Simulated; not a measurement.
**K (Im-3m): phonon-mediated transition temperature**

Wanted: λ, ω_log and Tc of K (Im-3m). The cell shown first is a relaxed one, from steps not shown here.

Calculated with an electronic-structure code; DFT PBE, scalar-relativistic, plane waves, PseudoDojo norm-conserving pseudopotentials, in the first sound run; inputs show where later runs differ.

## Step 1: The cell after earlier relaxation steps

It takes space group Im-3m (No. 229, cubic). The conventional cell has a = 5.286 Å, b = 5.286 Å, c = 5.286 Å, α = 90.00°, β = 90.00°, γ = 90.00°. Nearest to K lie 8 K at 4.58 Å.

## Step 2: Resistivity: PseudoDojo files

The run that gives the couplings also evaluates McMillan's and Allen and Dynes's formulas and, where asked, the Eliashberg equations, over a range of μ*.

File input.yaml:

```yaml
crystal:
  lattice:
    - [-2.6429320685, 2.6429320685, 2.6429320685]
    - [2.6429320685, -2.6429320685, 2.6429320685]
    - [2.6429320685, 2.6429320685, -2.6429320685]
  atoms:
    - { symbol: K, position: [0.0, 0.0, 0.0] }
kpoints:
  mp_grid: { grid: [12, 12, 12] }
hamiltonian:
  xc: pbe
  pseudopotentials: { kind: nc, accuracy: standard }
scf:
  occupations: { method: methfessel_paxton, width: 0.2 }
output:
  eigenvalues: true
phonons:
  method: dfpt
  qmesh: [4, 4, 4]
  temperatures: { t_max: 1000, t_step: 50 }
  qpath:
    path:
      - [[0.0, 0.0, 0.0], [0.5, -0.5, 0.5], [0.0, 0.0, 0.5], [0.0, 0.0, 0.0], [0.25, 0.25, 0.25], [0.5, -0.5, 0.5]]
      - [[0.25, 0.25, 0.25], [0.0, 0.0, 0.5]]
    npoints: 6
  electrical_resistivity:
    mesh: [16, 16, 16]
    temperatures: [20.0, 50.0, 80.0, 100.0, 150.0, 200.0, 273.0, 300.0, 400.0, 500.0, 600.0, 800.0]
  superconductivity: { mesh: [16, 16, 16], eliashberg_equations: false }
```

Command:

```bash
$ dft run input.yaml --threads 16 --pin off --max-ram 92160MiB --backend cuda --events-out ev --progress --plain --runs-dir out --max-vram 78GiB
```

Numbers of over 12 decimals in the logs are rounded to 6 here.

The log of the run:

```text
Engine: dft, aarch64-unknown-linux-gnu
Pseudopotentials: kind: nc
Pseudopotential: K, nc, valence charge 9, recommended cutoff 1006.821291 eV (normal), K.nc.paw (PseudoDojo's, or run here from an input of PseudoDojo's; its table is named by hamiltonian.pseudopotentials.accuracy)
Functional definition: PBE
  parameter kappa = 0.804
  parameter beta = 0.066725
  exchange = pbe_x(kappa = kappa, mu = beta*pi^2/3)
  correlation = pbe_c(beta = beta)
[...]
Crystal: 1 atoms, lattice volume = 73.844 Å³
Basis set: ecut = 1006.821291 eV, 5425 PW (Γ), exchange–correlation on 96×96×96 points (8 copies of the dense FFT grid, shifted against one another)
Bands: 9, of which v1, the nominal top of the filled ones, is band 5 counted from 1 (4 counted from 0)
Symmetry: 48 space group operations
k-points: 72 of 1728
Non-local potential: K, projectors of the file, l = 0: 2, l = 1: 2, l = 2: 2
Initial density: superposition of atomic densities (chi_scale 0.1, normalization cell)
Initial wavefunctions: pseudopotential atomic-orbital guess
[...]
Functional: x = pbe(κ = 0.804, μ = 0.219515), c = pbe(β = 0.066725)
SCF iter   1: F=—  HF=-817.841800 eV  |F-HF|=—  |Δ(HF+E_count)|=         —  Δρ=3.04e-3  dr2=1.75e-2  ethr=3.10e-3  ⟨swp⟩=8.0  Hψ=7011  notcnv=0
preconditioner: auto → Kerker (q_TF=auto, 1.921 Å⁻¹)  [metal: Δε(μ)=0.066 eV  Ē_g=4.067 eV  σ=0.200 eV  W_gap=0.27  n_scr=12 (ndim 8)  ℏωp=4.3 eV  f_vac=0.000  D(μ)=0.88/eV (n_scr^D=0)]
SCF iter   2: F=—  HF=-817.839201 eV  |F-HF|=—  |Δ(HF+E_count)|=   2.60e-3  S|Δr|=    0.00e0  Δρ=1.91e-3  dr2=8.40e-3  ethr=1.95e-4  ⟨swp⟩=1.3  Hψ=1256  notcnv=0
[...]
SCF iter   8: F=-817.838172 eV  HF=-817.838172 eV  |F-HF|=1.40e-11  |Δ(HF+E_count)|=   1.41e-9  S|Δr|=    0.00e0  Δρ=1.24e-7  dr2=4.98e-12  ethr=1.00e-12  ⟨swp⟩=8.1  Hψ=6157  notcnv=0
SCF 1 converged in 8 iterations: F = -817.838172 eV  dr2 = 4.98e-12
[...]
NSCF: frozen V_eff on 72 k-points, pencils in batches of 32, up to order 36
[...]
NSCF: frozen V_eff on 72 k-points
[...]
DFPT response loops at q = (0, 0, 0) (fractional): preconditioner auto → Kerker (q_TF=auto, 1.921 Å⁻¹) (partly filled bands, converged f_vac=0.000); β = 1.00, the filter's whole step (`scf.mixing.beta` (0.50) is not read by the response loops under this deck's `scf.mixing.preconditioner`; to damp them name `kerker` or `kerker_dos`, under which they read `scf.mixing.beta`, and type it under 1.00, their step now; both keys bind the ground state too); Anderson in place of MSR1; while a model of the screening serves, it and β = 1 on shorter waves in the place of filter and β
[...]
NSCF: frozen V_eff on 72 k-points
[...]
DFPT response loops at q = (0, 0, 0.25) (fractional): mixed as the last ones told, above
[...]
DFPT response loops at q = (0, 0, -0.5) (fractional): mixed as the last ones told, above
[...]
DFPT response loops at q = (0, 0.25, 0.25) (fractional): mixed as the last ones told, above
[...]
DFPT response loops at q = (0.25, 0.25, 0.25) (fractional): mixed as the last ones told, above
[...]
DFPT response loops at q = (0.25, 0.25, -0.25) (fractional): mixed as the last ones told, above
[...]
DFPT response loops at q = (0.25, -0.5, -0.5) (fractional): mixed as the last ones told, above
[...]
DFPT response loops at q = (-0.5, -0.5, -0.5) (fractional): mixed as the last ones told, above
[...]
SCF iter   1: F=—  HF=-817.841800 eV  |F-HF|=—  |Δ(HF+E_count)|=         —  Δρ=3.04e-3  dr2=1.75e-2  ethr=3.10e-3  ⟨swp⟩=8.0  Hψ=7011  notcnv=0
SCF iter   2: F=—  HF=-817.839201 eV  |F-HF|=—  |Δ(HF+E_count)|=   2.60e-3  S|Δr|=    0.00e0  Δρ=1.91e-3  dr2=8.40e-3  ethr=1.95e-4  ⟨swp⟩=1.3  Hψ=1256  notcnv=0
SCF iter   3: F=—  HF=-817.838052 eV  |F-HF|=—  |Δ(HF+E_count)|=   1.15e-3  S|Δr|=    0.00e0  Δρ=7.09e-4  dr2=6.15e-4  ethr=9.34e-5  ⟨swp⟩=2.4  Hψ=939  notcnv=0
SCF iter   4: F=—  HF=-817.838113 eV  |F-HF|=—  |Δ(HF+E_count)|=   6.13e-5  S|Δr|=    0.00e0  Δρ=1.53e-4  dr2=6.66e-6  ethr=6.83e-6  ⟨swp⟩=1.8  Hψ=910  notcnv=0
SCF iter   5: F=—  HF=-817.838152 eV  |F-HF|=—  |Δ(HF+E_count)|=   3.89e-5  S|Δr|=    0.00e0  Δρ=2.55e-5  dr2=6.14e-7  ethr=7.40e-8  ⟨swp⟩=2.2  Hψ=985  notcnv=0
[...]
SCF 2 converged in 8 iterations: F = -817.838172 eV  dr2 = 4.98e-12
[...]
SCF converged after 8 iterations
[...]
mean free path at 50 K (of a tensor a third of its trace): 244 nm by what each carries, 237 by the Fermi surface alone
  Hall coefficient in a weak field at 50 K (a third of the trace): -4.574e-10 m³/C (as a tensor it moves by 2.4 % between the two finest meshes); by each state's relaxation time: -4.666e-10 m³/C; by a constant relaxation time: -4.569e-10 m³/C
  mean free path at 80 K (of a tensor a third of its trace): 133 nm by what each carries, 130 by the Fermi surface alone
  Hall coefficient in a weak field at 80 K (a third of the trace): -4.550e-10 m³/C (as a tensor it moves by 2.5 % between the two finest meshes); by each state's relaxation time: -4.590e-10 m³/C; by a constant relaxation time: -4.567e-10 m³/C
  mean free path at 100 K (of a tensor a third of its trace): 103 nm by what each carries, 101 by the Fermi surface alone
  Hall coefficient in a weak field at 100 K (a third of the trace): -4.545e-10 m³/C (as a tensor it moves by 2.5 % between the two finest meshes); by each state's relaxation time: -4.577e-10 m³/C; by a constant relaxation time: -4.566e-10 m³/C
  mean free path at 150 K (of a tensor a third of its trace): 66.3 nm by what each carries, 65.5 by the Fermi surface alone
  Hall coefficient in a weak field at 150 K (a third of the trace): -4.543e-10 m³/C (as a tensor it moves by 2.6 % between the two finest meshes); by each state's relaxation time: -4.570e-10 m³/C; by a constant relaxation time: -4.567e-10 m³/C
  mean free path at 200 K (of a tensor a third of its trace): 49.3 nm by what each carries, 48.7 by the Fermi surface alone
  Hall coefficient in a weak field at 200 K (a third of the trace): -4.546e-10 m³/C (as a tensor it moves by 2.6 % between the two finest meshes); by each state's relaxation time: -4.570e-10 m³/C; by a constant relaxation time: -4.568e-10 m³/C
  mean free path at 273 K (of a tensor a third of its trace): 36.0 nm by what each carries, 35.5 by the Fermi surface alone
  Hall coefficient in a weak field at 273 K (a third of the trace): -4.550e-10 m³/C (as a tensor it moves by 2.7 % between the two finest meshes); by each state's relaxation time: -4.571e-10 m³/C; by a constant relaxation time: -4.569e-10 m³/C
  mean free path at 300 K (of a tensor a third of its trace): 32.7 nm by what each carries, 32.3 by the Fermi surface alone
  Hall coefficient in a weak field at 300 K (a third of the trace): -4.552e-10 m³/C (as a tensor it moves by 2.7 % between the two finest meshes); by each state's relaxation time: -4.571e-10 m³/C; by a constant relaxation time: -4.570e-10 m³/C
  mean free path at 400 K (of a tensor a third of its trace): 24.6 nm by what each carries, 24.2 by the Fermi surface alone
  Hall coefficient in a weak field at 400 K (a third of the trace): -4.560e-10 m³/C (as a tensor it moves by 2.7 % between the two finest meshes); by each state's relaxation time: -4.573e-10 m³/C; by a constant relaxation time: -4.571e-10 m³/C
  mean free path at 500 K (of a tensor a third of its trace): 19.8 nm by what each carries, 19.4 by the Fermi surface alone
  Hall coefficient in a weak field at 500 K (a third of the trace): -4.568e-10 m³/C (as a tensor it moves by 2.8 % between the two finest meshes); by each state's relaxation time: -4.573e-10 m³/C; by a constant relaxation time: -4.571e-10 m³/C
  mean free path at 600 K (of a tensor a third of its trace): 16.6 nm by what each carries, 16.2 by the Fermi surface alone
  Hall coefficient in a weak field at 600 K (a third of the trace): -4.578e-10 m³/C (as a tensor it moves by 2.9 % between the two finest meshes); by each state's relaxation time: -4.574e-10 m³/C; by a constant relaxation time: -4.572e-10 m³/C
  mean free path at 800 K (of a tensor a third of its trace): 12.6 nm by what each carries, 12.3 by the Fermi surface alone
  Hall coefficient in a weak field at 800 K (a third of the trace): -4.598e-10 m³/C (as a tensor it moves by 3.2 % between the two finest meshes); by each state's relaxation time: -4.574e-10 m³/C; by a constant relaxation time: -4.572e-10 m³/C
  the resistivity times a path that all electrons share, by the Fermi surface of the deck's mesh alone (a third of the trace): 2.251e-15 Ω·m²
  not converged in the mesh (λ; λ_tr; the resistivity at 50 K by 4.63 %; the resistivity at 80 K by 5.02 %; the resistivity at 100 K by 5.11 %; the resistivity at 150 K by 5.24 %; the resistivity at 200 K by 5.36 %; the resistivity at 273 K by 5.57 %; the resistivity at 300 K by 5.66 %; the resistivity at 400 K by 6.04 %; the resistivity at 500 K by 6.48 %; the resistivity at 600 K by 6.95 %; the resistivity at 800 K [...]
  vibrations of 64 cells: unjudged by the run; compare a larger repeat
  the changes of the potential over all sites missed a rigid shift's by 0.00 % (the site terms' by 0.00 %)
  at the force constants' own smearing the fine mesh and the k-points of their solves give squared frequencies that differ by 2.7 % of the larger at the most, at (0, 0, 0.25)
--- Superconductivity: potentials and phonons of a 4×4×4 supercell ---
  pairing by harmonic phonons, in the closed forms alone; spin fluctuations are left out, and so is spin–orbit coupling
           mesh         λ    ħω_log (meV)  μ* declared at (meV)
       16×16×16    0.1381           6.040                6.999
          8×8×8    0.1414           6.194                7.070
          4×4×4    0.1506           6.194                7.147
  λ by the species' shares of the modes' patterns: K 0.1381
  transition temperature on the deck's mesh (K), isotropic and anisotropic, restricted to the Fermi surface (FSR) and over the full bandwidth (FBW), and the last with the density of states resolved in a narrower window:
        μ*   McMillan   Allen–Dynes      iso. FSR      iso. FBW    aniso. FSR    aniso. FBW  narrow window
      0.08      0.000         0.000             -             -             -             -              -
      0.10      0.000         0.000             -             -             -             -              -
      0.12      0.000         0.000             -             -             -             -              -
      0.13          -             -             -             -             -             -              -
      0.14          -             -             -             -             -             -              -
      0.16          -             -             -             -             -             -              -
      0.20          -             -             -             -             -             -              -
  not judged without the Eliashberg equations: between neighbouring meshes, the two finest first, λ moves by 2.39 % and 6.47 %
  vibrations of 64 cells: unjudged by the run; compare a larger repeat
  the changes of the potential over all sites missed a rigid shift's by 0.00 % (the site terms' by 0.00 %)
  at the force constants' own smearing the fine mesh and the k-points of their solves give squared frequencies that differ by 2.7 % of the larger at the most, at (0, 0, 0.25)
```

Wall time 44 s (1 × NVIDIA GB200 with 16 threads of Arm Neoverse V2, shared host); peak memory 5.8 GiB.

Reading the cycles: dr2 is the Hartree energy of the density residual (eV), the measure of convergence; HF is the Harris–Foulkes estimate of the energy, which meets the free energy F at convergence.

This step gave:

| Item | Value |
| --- | --- |
| volume per atom | 73.84 Å³/atom |
| metallic on mesh | yes |
| gap on the k-mesh | 0 eV |
| zero point energy | 0.009284 eV/cell |
| share of imaginary modes in the plain interpolation between solved wavevectors | 0 |
| highest frequency, solved or plainly interpolated | 76.3 cm⁻¹ |
| Debye temperature (second moment) | 98 K |
| resistivity at 300 K | 6.975 μΩ cm |
| coupling constant λ | 0.1381 |
| density of states at the Fermi level | 0.3893 states/eV a spin and cell |
| log mean phonon energy ħω_log | 6.04 meV |
| transport coupling constant λ_tr | 0.1018, 0.1018, 0.1018 (xx, yy, zz) |
| Drude plasma energy | 4.144, 4.144, 4.144 eV (xx, yy, zz) |
| resistivity times mean free path | 22.51, 22.51, 22.51 × 10⁻¹⁶ Ω m² (xx, yy, zz) |
| second-moment phonon energy ħω₂ | 6.999 meV |
| coupling λ by branch | 0.0359, 0.0184, 0.0837 (branches by rank of frequency) |

An empty cell: under 1 mK by a formula, or no transition down to the floor of the Eliashberg search. Transition temperatures:

| μ* | McMillan Tc (K) | Allen–Dynes Tc (K) |
| --- | --- | --- |
| 0.08 | - | - |
| 0.1 | - | - |
| 0.12 | - | - |
| 0.13 | - | - |
| 0.14 | - | - |
| 0.16 | - | - |
| 0.2 | - | - |

## Step 3: Coupling and resistivity: finite displacements

Finite displacements in a supercell are the other road to force constants and couplings; here with the base functional.

This step: DFT PBE, scalar-relativistic, plane waves, PAW; PAW set soft_1.

input.yaml, as its differences from that of step 2:

```diff
@@ -11,3 +11,3 @@
   xc: pbe
-  pseudopotentials: { kind: nc, accuracy: standard }
+  pseudopotentials: { kind: paw, paw: { folder: soft_1 } }
 scf:
@@ -17,4 +17,4 @@
 phonons:
-  method: dfpt
-  qmesh: [4, 4, 4]
+  method: fd
+  supercell: [4, 4, 4]
   temperatures: { t_max: 1000, t_step: 50 }
```

The log of the run:

```text
[...]
Crystal: 64 atoms, lattice volume = 4726.046 Å³
Basis set: ecut = 420 eV, 92295 PW (Γ), exchange–correlation on 250×250×250 points (8 copies of the dense FFT grid, shifted against one another)
Bands: 576, of which v1, the nominal top of the filled ones, is band 288 counted from 1 (287 counted from 0)
Symmetry: 3072 space group operations
k-points: 4 of 27
[...]
SCF iter   1: F=—  HF=-98418.201443 eV  |F-HF|=—  |Δ(HF+E_count)|=         —  Δρ=1.26e-8  dr2=6.12e-12  ethr=1.00e-12  ⟨swp⟩=3.0  Hψ=5092  notcnv=0
[...]
SCF iter   2: F=-98418.201443 eV  HF=-98418.201443 eV  |F-HF|=2.91e-11  |Δ(HF+E_count)|=  2.91e-11  S|Δr|=    0.00e0  Δρ=7.43e-9  dr2=2.13e-12  ethr=1.00e-12  ⟨swp⟩=2.0  Hψ=3490  notcnv=0
SCF 1 converged in 2 iterations: F = -98418.201443 eV  dr2 = 2.13e-12
[...]
Symmetry: 8 space group operations
k-points: 6 of 27 (time reversal used)
[...]
iter 1 solved again at ethr=1.28e-10 eV; its pass at ethr=3.10e-3 eV (dr2=7.37e-7 eV) is discarded
[...]
SCF iter   7: F=-98418.201442 eV  HF=-98418.201442 eV  |F-HF|=2.91e-11  |Δ(HF+E_count)|=  1.46e-11  S|Δr|=    0.00e0  Δρ=3.70e-9  dr2=1.71e-12  ethr=1.00e-12  ⟨swp⟩=4.0  Hψ=8409  notcnv=0
SCF 2 converged in 7 iterations: F = -98418.201442 eV  dr2 = 1.71e-12
[...]
Crystal: 1 atoms, lattice volume = 73.844 Å³
Basis set: ecut = 420 eV, 1481 PW (Γ), exchange–correlation on 64×64×64 points (8 copies of the dense FFT grid, shifted against one another)
Bands: 9, of which v1, the nominal top of the filled ones, is band 5 counted from 1 (4 counted from 0)
[...]
SCF iter   1: F=—  HF=-1537.788818 eV  |F-HF|=—  |Δ(HF+E_count)|=         —  Δρ=3.25e-3  dr2=1.87e-2  ethr=3.10e-3  ⟨swp⟩=4.8  Hψ=4525  notcnv=0
[...]
SCF iter   7: F=—  HF=-1537.784398 eV  |F-HF|=—  |Δ(HF+E_count)|=   4.87e-8  S|Δr|=    0.00e0  Δρ=6.66e-7  dr2=3.18e-10  ethr=2.29e-10  ⟨swp⟩=2.2  Hψ=800  notcnv=0
[...]
SCF 3 converged in 8 iterations: F = -1537.784398 eV  dr2 = 6.01e-12
[...]
SCF converged after 2 iterations
[...]
vibrations of 64 cells: unjudged by the run; compare a larger repeat
[...]
--- Superconductivity: potentials and phonons of a 4×4×4 supercell ---
[...]
mesh         λ    ħω_log (meV)  μ* declared at (meV)
       16×16×16    0.1381           6.038                6.998
          8×8×8    0.1419           6.192                7.068
          4×4×4    0.1517           6.175                7.138
  λ by the species' shares of the modes' patterns: K 0.1381
[...]
0.08      0.000         0.000             -             -             -             -              -
      0.10      0.000         0.000             -             -             -             -              -
      0.12      0.000         0.000             -             -             -             -              -
      0.13          -             -             -             -             -             -              -
      0.14          -             -             -             -             -             -              -
      0.16          -             -             -             -             -             -              -
      0.20          -             -             -             -             -             -              -
[...]
vibrations of 64 cells: unjudged by the run; compare a larger repeat
[...]
```

It took 27 s on 1 × NVIDIA GB200 with 16 threads; peak memory 6.3 GiB.

Numbers from this step:

| Quantity | Value |
| --- | --- |
| zero point energy | 0.009286 eV/cell |
| Debye temperature (second moment) | 99 K |
| resistivity at 300 K | 6.987 μΩ cm |
| log mean phonon energy ħω_log | 6.038 meV |
| transport coupling constant λ_tr | 0.102, 0.102, 0.102 (xx, yy, zz) |
| second-moment phonon energy ħω₂ | 6.998 meV |
| coupling λ by branch | 0.036, 0.0184, 0.0837 (branches by rank of frequency) |

An empty cell: under 1 mK by a formula, or no transition down to the floor of the Eliashberg search. Transition temperatures:

| μ* | McMillan Tc (K) | Allen–Dynes Tc (K) |
| --- | --- | --- |
| 0.08 | - | - |
| 0.1 | - | - |
| 0.12 | - | - |
| 0.13 | - | - |
| 0.14 | - | - |
| 0.16 | - | - |
| 0.2 | - | - |

[end of part 1 of 2]

[Logs are printed without paths, hosts, clocks, repeated set-up lines and the standing remarks that a program may print on its own settings, such as how far it seeks lower states.]

[Hosts, paths, dates, database ids (printed as entryN), source tags and the programs' standing remarks are cut or masked in the printed files.]
